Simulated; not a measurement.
# The potential step between two gates: 1T-CrO2 bilayer, AA

Two oppositely charged gates put a neutral stack in a displacement field D. The voltage between them is D/ε₀ times an electrical distance, shorter than the real one because the stack screens.

How it was computed: unnamed code, plane waves with PAW datasets (the program's set soft_2), PBE-D3(BJ); isolated slab, charged sheets 4 Å from the outer atoms behind model barriers, atoms held. Voltages count from the uncharged case.

| run | D/ε₀ (V/nm) | step in an electron's potential, upper less lower gate (eV) |
| --- | --- | --- |
| run 1 | −3.619 | −2.504 |
| run 2 | −1.810 | −1.252 |
| run 3 | 0.000 | 0.000 |
| run 4 | 1.810 | 1.252 |
| run 5 | 3.619 | 2.504 |
| run 6 | 5.428 | ? |

**Question.** What value belongs in the row marked “?”, and how far can the other rows tell?

A least-squares line through the 5 rows shown has slope 0.6919 and intercept 0.0000; no row lies more than 0.001 eV off it. The size of the slope, 0.692 nm, is the electrical distance; the sheets are 1.445 nm apart, and screening reaches beyond the outer atoms. At 5.428 it gives 0.6919 × 5.428 + 0.0000 = 3.756 eV, beyond the rows fitted. Rounding and scatter of the rows alone allow about ±0.001 eV there.

The run itself gives 3.756 eV: a miss of 0.000 eV, or 0.0 % of the value. Screening stays linear to within 1 % over this range.

**Limits.** The gates are model sheets, not atoms.

Measured cost of this study's runs, whether or not they are used above (PBE-D3(BJ), spin-polarised, CrO2, 6 atoms, cutoff 420 eV), all on 4 threads of Intel Xeon 6975P-C (Granite Rapids), shared host:

| run | k-mesh | runs | wall time |
| --- | --- | --- | --- |
| cell relaxation | 12×12×1 | 1 | 39 s |
| SCF, bands and DOS | 30×30×1 | 3 | 60 to 62 s each |
| SCF and bands | 30×30×1 | 3 | 60 s each |
